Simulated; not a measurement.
# 1T-ZrS2 monolayer in a perpendicular field, part 3 of 3

Aim: how the 1T-ZrS2 monolayer screens a field along its normal, and what the field does to its bands. A positive field points along +c.

Plane-wave DFT, r2SCAN-D4, built-in PAW.

So far, gap on the k-mesh (eV): 1.57 in steps 3, 4, 5, 6 and 7.

### Step 9. Relaxing in the field, field 0.1 V/Å

This step: plane-wave DFT, r2SCAN-D4, built-in PAW.

Now the atoms may follow the field. A weak field makes forces of meV/Å to tens of meV/Å, so the force tolerance is set well below the usual one.

Input file input.yaml:

```yaml
crystal:
  lattice:
    - [3.6854089062, 0.0, 0.0]
    - [-1.8427044531, 3.1916577361, 0.0]
    - [0.0, 0.0, 20.8738351045]
  atoms:
    - { symbol: S, position: [0.6666666667, 0.3333333333, 0.4311617848] }
    - { symbol: Zr, position: [0.0, 0.0, 0.5] }
    - { symbol: S, position: [0.3333333333, 0.6666666667, 0.5688382152] }
kpoints:
  mp_grid: { grid: [12, 12, 1] }
hamiltonian:
  xc: r2scan
  dispersion: d4
scf:
  occupations: { method: fermi_dirac, width: 0.02585 }
  convergence: { dr2_threshold: 1.0e-10 }
efield:
  axis: 3
  dipole_correction: true
  ramp_position: 0.97
  ramp_width: 0.06
  amplitude: 0.1
relax:
  f_tol: 0.001
  max_steps: 60
output:
  write_potential: true
  write_density: true
  volumetric_format: npy
```

On the command line:

```
$ dft run input.yaml --threads 4 --pin off --max-ram 6144MiB --backend cpu --events-out ev --progress --plain --runs-dir out
```

Numbers of over 12 decimals in the logs are rounded to 6 here.

What it wrote:

```text
[...]
Crystal: 3 atoms, lattice volume = 245.530 Å³
Basis set: ecut = 500 eV, 6257 PW (Γ), exchange–correlation on 108×108×640 points (64 copies of the dense FFT grid, shifted against one another)
Bands: 16, of which v1, the nominal top of the filled ones, is band 12 counted from 1 (11 counted from 0)
Symmetry: 6 space group operations
k-points: 19 of 144 (time reversal used)
[...]
SCF iter   1: F=—  HF=-6012.169788 eV  |F-HF|=—  |Δ(HF+E_count)|=         —  Δρ=4.07e-3  dr2=1.32e-1  dr2_τ=3.52e-2  ethr=1.77e-3  p=-0.000 e·Å  D=-4.87e-6 V/Å  ΔV_dip=0.00 eV  dr2_dipole=1.35e-2  V_vac-E_F(+/−)=6.65/4.79 eV  ⟨swp⟩=8.8  Hψ=2123  notcnv=0
[...]
SCF iter  11: F=-6012.182328 eV  HF=-6012.182328 eV  |F-HF|=4.18e-11  |Δ(HF+E_count)|=  4.05e-10  Δρ=8.82e-8  dr2=4.95e-11  dr2_τ=5.74e-12  ethr=1.00e-12  p=0.030 e·Å  D=2.22e-2 V/Å  ΔV_dip=-0.46 eV  dr2_dipole=1.78e-12  V_vac-E_F(+/−)=6.72/5.31 eV  ⟨swp⟩=8.5  Hψ=1814  notcnv=0
SCF 1 converged in 11 iterations: F = -6012.182328 eV  dr2 = 4.95e-11
[...]
relax step   1: F+E_penalty+E_count = -6012.18232793 eV  Δ(F+E_penalty+E_count) = +0.000e0 eV  max|allowed force component| = 4.475e-2 eV/Å  Δτ_max = 0.0000 Å  (11 SCF iters, accepted)
[...]
SCF iter   9: F=-6012.182357 eV  HF=-6012.182357 eV  |F-HF|=3.64e-11  |Δ(HF+E_count)|=  2.63e-10  Δρ=1.76e-7  dr2=5.21e-11  dr2_τ=7.92e-12  ethr=1.00e-12  p=0.032 e·Å  D=2.37e-2 V/Å  ΔV_dip=-0.49 eV  dr2_dipole=1.34e-12  V_vac-E_F(+/−)=6.70/5.33 eV  ⟨swp⟩=7.7  Hψ=1719  notcnv=0
SCF 2 converged in 9 iterations: F = -6012.182357 eV  dr2 = 5.21e-11
relax step   2: F+E_penalty+E_count = -6012.18235734 eV  Δ(F+E_penalty+E_count) = -2.942e-5 eV  max|allowed force component| = 3.172e-2 eV/Å  Δτ_max = 0.0030 Å  (9 SCF iters, accepted)
SCF iter   1: F=—  HF=-6012.182312 eV  |F-HF|=—  |Δ(HF+E_count)|=         —  Δρ=5.48e-5  dr2=4.28e-5  dr2_τ=1.05e-4  ethr=1.83e-6  p=0.032 e·Å  D=2.37e-2 V/Å  ΔV_dip=-0.49 eV  dr2_dipole=1.15e-5  V_vac-E_F(+/−)=6.70/5.33 eV  ⟨swp⟩=2.8  Hψ=733  notcnv=0
[...]
SCF iter   7: F=-6012.182388 eV  HF=-6012.182388 eV  |F-HF|=1.27e-11  |Δ(HF+E_count)|=  1.64e-11  Δρ=1.77e-7  dr2=6.63e-11  dr2_τ=9.28e-12  ethr=1.00e-12  p=0.031 e·Å  D=2.30e-2 V/Å  ΔV_dip=-0.48 eV  dr2_dipole=1.39e-14  V_vac-E_F(+/−)=6.71/5.32 eV  ⟨swp⟩=6.7  Hψ=2043  notcnv=0
SCF 3 converged in 7 iterations: F = -6012.182388 eV  dr2 = 6.63e-11
relax step   3: F+E_penalty+E_count = -6012.18238774 eV  Δ(F+E_penalty+E_count) = -3.039e-5 eV  max|allowed force component| = 1.928e-4 eV/Å  Δτ_max = 0.0013 Å  (7 SCF iters, accepted)
[...]
the band table was solved once a step of the walk had ended and its energy, with any forces and stress, was formed, with the checks that follow a solve (2124 applications of the Hamiltonian). They found nothing against the state; the energy, forces and stress were not computed again (output.eigenvalues in the input reference)
[...]
SCF iter   2: F=-6012.182388 eV  HF=-6012.182388 eV  |F-HF|=9.09e-12  |Δ(HF+E_count)|=  1.82e-12  Δρ=9.24e-8  dr2=2.70e-11  dr2_τ=9.69e-13  ethr=1.00e-12  p=0.031 e·Å  D=2.30e-2 V/Å  ΔV_dip=-0.48 eV  dr2_dipole=1.12e-13  V_vac-E_F(+/−)=6.71/5.32 eV  ⟨swp⟩=7.3  Hψ=1569  notcnv=0
SCF 4 converged in 2 iterations: F = -6012.182388 eV  dr2 = 2.70e-11
[...]
SCF converged after 2 iterations
Free energy (F): -6012.182388 eV
[...]
Internal energy: -6012.182388 eV  (E = F + TS)
E sigma→0 (E₀):  -6012.182388 eV
Fermi energy:    -2.286954 eV
Dipole field:    D = 0.023033 V/Å  (p = 0.031254 e·Å, saw-weighted, corrected)
Work function:   not extracted (applied field tilts the vacuum); planar V_es + V_field profile in the machine report
[...]
--- Forces (eV/Å), atoms counted from 1 ---
  atom   1  S     -0.00000000     0.00000000     0.00019643
  atom   2  Zr     0.00000000    -0.00000000    -0.00004691
  atom   3  S      0.00000000    -0.00000000    -0.00014146
  max |Σ_I F_I| component: 8.06e-6 eV/Å
--- Band table (eV; the first three rows and the last of 19) ---
  k-point 0: bands = [... 8 lower, -5.7981, -3.8292, -3.0627, -3.0627, -1.0307, -1.0307, 0.0341, 2.5979]
  k-point 1: bands = [... 8 lower, -5.7551, -3.6719, -3.4997, -3.2523, -0.9572, -0.7900, 0.1177, 2.2603]
  k-point 2: bands = [... 8 lower, -5.6480, -4.4158, -3.6126, -3.4179, -0.9826, -0.2977, 0.3472, 1.8753]
  k-point 18: bands = [... 8 lower, -6.1483, -4.8530, -4.8325, -4.5888, -0.3069, 0.5192, 0.5304, 2.6278]
--- Relaxed structure (3 steps of the walk, 3 accepted, 0 SCFs on fresh bases) ---
  F+E_penalty+E_count = -6012.18238774 eV   max|allowed force component| = 1.928e-4 eV/Å
  atoms:
    - { symbol: S, position: [0.666667, 0.333333, 0.431126] }
    - { symbol: Zr, position: [0, 0, 0.500085] }
    - { symbol: S, position: [0.333333, 0.666667, 0.568789] }
```

It took 20 s on 4 threads of Arm Neoverse V2, shared host; peak memory 0.91 GiB.

No atom moved by 0.005 Å in the relaxation.

This step gave:

```
gap on the k-mesh       : 1.569 eV
dipole along the normal : 0.03125 e·Å
```

The relaxation took 3 steps and lowered the energy by 6.0e-5 eV; the largest force on the free atoms ends at 1.9e-4 eV/Å.

The dipole is 0.0313 e·Å, and the gap on the mesh 1.569 eV.

### Step 10. Relaxing in the field, field -0.1 V/Å

The opposite sign, again from the field-free geometry; the difference of the two cancels what relaxes without a field.

input.yaml, as its differences from that of step 9:

```diff
@@ -22,3 +22,3 @@
   ramp_width: 0.06
-  amplitude: 0.1
+  amplitude: -0.1
 relax:
```

What it wrote:

```text
[...]
Crystal: 3 atoms, lattice volume = 245.530 Å³
Basis set: ecut = 500 eV, 6257 PW (Γ), exchange–correlation on 108×108×640 points (64 copies of the dense FFT grid, shifted against one another)
Bands: 16, of which v1, the nominal top of the filled ones, is band 12 counted from 1 (11 counted from 0)
Symmetry: 6 space group operations
k-points: 19 of 144 (time reversal used)
[...]
k-point 18: bands = [... 8 lower, -6.1483, -4.8530, -4.8325, -4.5888, -0.3069, 0.5192, 0.5304, 2.6278]
--- Relaxed structure (3 steps of the walk, 3 accepted, 0 SCFs on fresh bases) ---
  F+E_penalty+E_count = -6012.18238774 eV   max|allowed force component| = 1.929e-4 eV/Å
  atoms:
    - { symbol: S, position: [0.666667, 0.333333, 0.431211] }
    - { symbol: Zr, position: [0, 0, 0.499915] }
    - { symbol: S, position: [0.333333, 0.666667, 0.568874] }
[key lines of the parts left out:]
SCF converged after 2 iterations
Free energy (F): -6012.182388 eV
Fermi energy:    -2.286954 eV
Dipole field:    D = -0.023033 V/Å  (p = -0.031254 e·Å, saw-weighted, corrected)
```

The job ended after 22 s (4 threads; peak memory 0.91 GiB; 77 s of CPU time).

Hardly anything moved in the relaxation; the energy changed by under 0.2 meV an atom.

This step gave:

* dipole along the normal: -0.03125 e·Å

The relaxation took 3 steps and lowered the energy by 6.0e-5 eV; the largest force on the free atoms ends at 1.9e-4 eV/Å.

The dipole is -0.0313 e·Å, and the gap on the mesh 1.569 eV.

### Step 11. Response, atoms relaxed

This step: plane-wave DFT, r2SCAN-D4, built-in PAW; response to a field along the normal, atoms relaxed.

The same analysis on the two relaxed runs holds the ionic part too; their mesh is coarser, so small differences from the held value can come from that.

This step gave:

```yaml
equivalent_conductor_thickness_p_eps_0ae: 4.808 Å
```

Dipole of the cell against applied field:

```tsv
applied field (V/Å)	dipole of the cell (e·Å)
-0.1000	-0.0313
0.1000	0.0313
```

Local field over the applied field, running mean. From the potentials at -0.1 and 0.1 V/Å; running mean over 2.5 Å. Table of local field over applied field by z:

z (Å), local field over applied field and a bar from the least value:
```
      4.5      1.000 ##############################
      5.0      0.998 ##############################
      5.5      0.994 ##############################
      6.0      0.979 #############################
      6.5      0.933 ############################
      7.0      0.814 #########################
      7.5      0.694 ######################
      8.0      0.580 ###################
      8.5      0.492 ################
      9.0      0.247 ##########
      9.5     -0.005 ###
     10.0     -0.123 
     10.5     -0.099 #
     11.0     -0.113 
     11.5      0.044 ####
     12.0      0.320 ############
     12.5      0.523 #################
     13.0      0.606 ###################
     13.5      0.720 #######################
     14.0      0.852 ##########################
     14.5      0.950 #############################
     15.0      0.985 ##############################
     15.5      0.996 ##############################
     16.0      0.999 ##############################
     16.5      1.000 ##############################
```

Electrons, planar mean, per unit field. The induced electron density by z:

```tsv
z (Å)	induced electron density (e/Å³ per V/Å)
4.04	4.1e-7
4.44	1.5e-6
4.70	2.9e-6
5.09	7.6e-6
5.48	2.1e-5
5.74	4.2e-5
6.13	1.1e-4
6.52	3.0e-4
6.78	5.5e-4
7.18	0.00133
7.44	0.00227
7.83	0.00449
8.22	0.00662
8.48	0.00502
8.87	-1.1e-4
9.26	-0.00257
9.52	-0.00985
9.92	-0.0214
10.31	-0.00381
10.57	0.00381
10.96	0.0214
11.35	0.00985
11.61	0.00257
12.00	1.1e-4
12.39	-0.00502
12.65	-0.00662
13.05	-0.00449
13.44	-0.00227
13.70	-0.00133
14.09	-5.5e-4
14.35	-3.0e-4
14.74	-1.1e-4
15.13	-4.2e-5
15.39	-2.1e-5
15.79	-7.6e-6
16.18	-2.9e-6
16.44	-1.5e-6
16.83	-4.1e-7
```

The induced dipole is that of a conductor 4.81 Å thick.

### Step 12. A changed input

This step: plane-wave DFT, r2SCAN-D4, built-in PAW.

A run with a changed input: it repeats the earlier run at 0.1 V/Å with efield.dipole_correction from true to false.

input.yaml, the sections that differ from step 10:

```yaml
kpoints:
  mp_grid: { grid: [18, 18, 1] }
  band_path:
    path: [[0, 0, 0], [0.5, 0, 0], [0.33333333, 0.33333333, 0], [0, 0, 0]]
    npoints: 16
efield:
  axis: 3
  dipole_correction: false
  ramp_position: 0.97
  ramp_width: 0.06
  amplitude: 0.1
# crystal, hamiltonian, scf, output: as in step 10
# relax: removed
```

What it wrote:

```text
[...]
Crystal: 3 atoms, lattice volume = 245.530 Å³
Basis set: ecut = 500 eV, 6257 PW (Γ), exchange–correlation on 108×108×640 points (64 copies of the dense FFT grid, shifted against one another)
Bands: 16, of which v1, the nominal top of the filled ones, is band 12 counted from 1 (11 counted from 0)
Symmetry: 6 space group operations
k-points: 37 of 324 (time reversal used)
[...]
SCF iter   1: F=—  HF=-6012.169905 eV  |F-HF|=—  |Δ(HF+E_count)|=         —  Δρ=4.07e-3  dr2=1.31e-1  dr2_τ=3.52e-2  ethr=1.77e-3  p=-0.000 e·Å  V_vac-E_F(+/−)=6.66/4.79 eV  ⟨swp⟩=8.6  Hψ=4118  notcnv=0
[...]
SCF iter  11: F=-6012.182783 eV  HF=-6012.182783 eV  |F-HF|=5.46e-12  |Δ(HF+E_count)|=  2.49e-10  Δρ=3.43e-8  dr2=4.21e-12  dr2_τ=6.50e-13  ethr=1.00e-12  p=0.039 e·Å  V_vac-E_F(+/−)=6.92/5.11 eV  ⟨swp⟩=3.2  Hψ=1578  notcnv=0
SCF 1 converged in 11 iterations: F = -6012.182783 eV  dr2 = 4.21e-12
[...]
SCF converged after 11 iterations
Free energy (F): -6012.182783 eV
[...]
Internal energy: -6012.182783 eV  (E = F + TS)
E sigma→0 (E₀):  -6012.182783 eV
Fermi energy:    -2.291608 eV
Dipole field:    D = 0.028462 V/Å  (p = 0.038620 e·Å, saw-weighted)
Work function:   not extracted (applied field tilts the vacuum); planar V_es + V_field profile in the machine report
[...]
--- Band table (eV; the first three rows and the last of 37) ---
  k-point 0: bands = [... 8 lower, -5.7977, -3.8294, -3.0628, -3.0628, -1.0308, -1.0308, 0.0332, 2.5969]
  k-point 1: bands = [... 8 lower, -5.7781, -3.7506, -3.2738, -3.1540, -0.9865, -0.9165, 0.0699, 2.4184]
  k-point 2: bands = [... 8 lower, -5.7238, -3.7942, -3.5648, -3.3687, -0.9447, -0.6366, 0.1815, 2.1012]
  k-point 36: bands = [... 8 lower, -6.1485, -4.8611, -4.8248, -4.5890, -0.3068, 0.5220, 0.5267, 2.6262]
```

The job ended after 17 s (4 threads; peak memory 0.93 GiB).

```tsv
quantity	this run	earlier run	difference
dipole along the normal (e·Å)	0.03862	0.03006	0.0086
gap along the path (eV)	1.568	1.568	1.9e-5
smallest direct gap along the path (eV)	2.032	2.032	5.0e-6
gap on the k-mesh (eV)	1.568	1.568	1.9e-5
```

With the dipole correction off, the periodic images add a field of their own to the typed one.

What moves beyond 0.01 in its unit (for the dipole 0.5 % and 5e-5 e·Å): dipole along the normal (+0.00856 e·Å).

These numbers are not those of the isolated slab.

### Step 13. Results

```
gap without field                             : 1.57 eV
ionisation energy, upper face                 : 6.80 eV
electron affinity, upper face                 : 5.24 eV
equivalent conductor thickness, atoms held    : 4.62 Å
equivalent conductor thickness, atoms relaxed : 4.81 Å
```

The induced dipole equals that of a perfect conductor 4.62 Å thick, while the outer atoms lie 2.87 Å apart; an out-of-plane ε follows only once a thickness t is chosen, by 1 − 1/ε = 4.62 Å / t. The gap stays within 0.01 eV of 1.57 eV over the fields run, up to 0.5 V/Å in size. Letting the atoms follow the field adds 0.18 Å to the equivalent conductor thickness: the ionic part of the response. Semilocal functionals give gaps that are too small, and excitons are not included. Spin-orbit coupling is left out.

[Logs are printed without paths, hosts, clocks, repeated set-up lines and the standing remarks that a program may print on its own settings, such as how far it seeks lower states.]

[Hosts, paths, dates, database ids (printed as entryN), source tags and the programs' standing remarks are cut or masked in the printed files.]

[Maps of the electrostatic potential energy from the program leave out the sawtooth potential of an applied field or a dipole correction, so their vacuum need not be flat; planar profiles and work functions include it.]
